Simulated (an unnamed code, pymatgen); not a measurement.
## ZnSnPb₂: calculated diffraction lines

Space group P4/nmm (no. 129, origin choice 1), a = 4.8380 Å, c = 9.3023 Å.

```csv
site,atom,x,y,z
2c,Pb,1/2,0,0.7211
2a,Pb,0,0,0
2c,Sn,1/2,0,0.2930
2b,Zn,0,0,1/2
```

A made-up structure: cell and coordinates come from a PBE relaxation of a made-up starting structure.

Q: Which lines appear with Co Kα (mean) X-rays, λ = 1.79026 Å between 5° and 80°, and how strong are they (lines of intensity 1 or more; isotropic B of 0.77 Å² (Pb), 0.82 Å² (Sn) and 1.43 Å² (Zn))?

| 2θ (°) | d (Å) | I | hkl |
| --- | --- | --- | --- |
| 11.044 | 9.3023 | 5.0 | 001 |
| 24.075 | 4.2922 | 6.9 | 101 |
| 32.376 | 3.2107 | 19.2 | 111 |
| 33.558 | 3.1008 | 11.4 | 003 |
| 37.909 | 2.7558 | 100.0 | 112 |
| 40.106 | 2.6106 | 2.3 | 103 |
| 43.437 | 2.4190 | 37.8 | 200 |
| 45.276 | 2.3256 | 11.0 | 004 |
| 50.272 | 2.1074 | 2.2 | 211 |
| 55.982 | 1.9073 | 10.8 | 203 |
| 60.594 | 1.7744 | 1.4 | 213 |
| 63.111 | 1.7105 | 12.1 | 220 |
| 64.544 | 1.6765 | 14.7 | 204 |
| 66.417 | 1.6344 | 10.2 | 115 |
| 72.734 | 1.5096 | 4.0 | 311 |
| 73.406 | 1.4977 | 4.8 | 223 |
| 76.039 | 1.4533 | 24.6 | 312 |
| 78.675 | 1.4121 | 4.6 | 116 |

The strongest lines are 112 at 37.91°, 200 at 43.44° and 312 at 76.04°. These are simulated lines (pymatgen; kinematic powder X-ray diffraction, neutral independent atoms without anomalous dispersion, Lorentz-polarisation factor of an unpolarised beam without monochromator). The library's third form-factor coefficient of Sn was corrected from 2.118 to 2.78.

Intensity goes as |F|² × multiplicity × Lorentz-polarisation factor, with F = Σ f exp(−B s²) × Σ exp 2πi(hx + ky + lz) over the elements, s = sin θ/λ (f in electrons):

| hkl | s (Å⁻¹) | Pb: f·T × phase sum | Sn: f·T × phase sum | Zn: f·T × phase sum | abs F | m | LP | I |
| --- | --- | --- | --- | --- | --- | --- | --- | --- |
| 112 | 0.181 | 69.31 × (3.87) | 40.32 × (1.72) | 23.83 × (2.00) | 385.0 | 8 | 16.3 | 100.0 |
| 103 | 0.192 | 68.30 × (0.00-1.71i) | 39.62 × (0.00+1.38i) | 23.35 × (0.00) | 62.2 | 8 | 14.4 | 2.3 |
| 004 | 0.215 | 65.95 × (3.50) | 37.98 × (0.94) | 22.23 × (2.00) | 310.8 | 2 | 10.9 | 11.0 |

For 112, |F| is 95 % of what all atoms in phase would give; for 103 it is 16 %.

Measured cost of the runs behind these results (ZnSnPb2), all on 4 threads of Intel Xeon Platinum 8581C at 2.30GHz (Emerald Rapids), shared host:

| program | run | level | atoms | k-mesh | cutoff | wall time |
| --- | --- | --- | --- | --- | --- | --- |
| pymatgen | X-ray powder pattern | – | – | – | – | 1 s |
| unnamed code | cell relaxation | PBE | 8 | 6×6×3 | 420 eV | 34 s |

[Logs are printed without paths, hosts, clocks, repeated set-up lines and the standing remarks that a program may print on its own settings, such as how far it seeks lower states.]

[A formula made up here can match a known compound.]
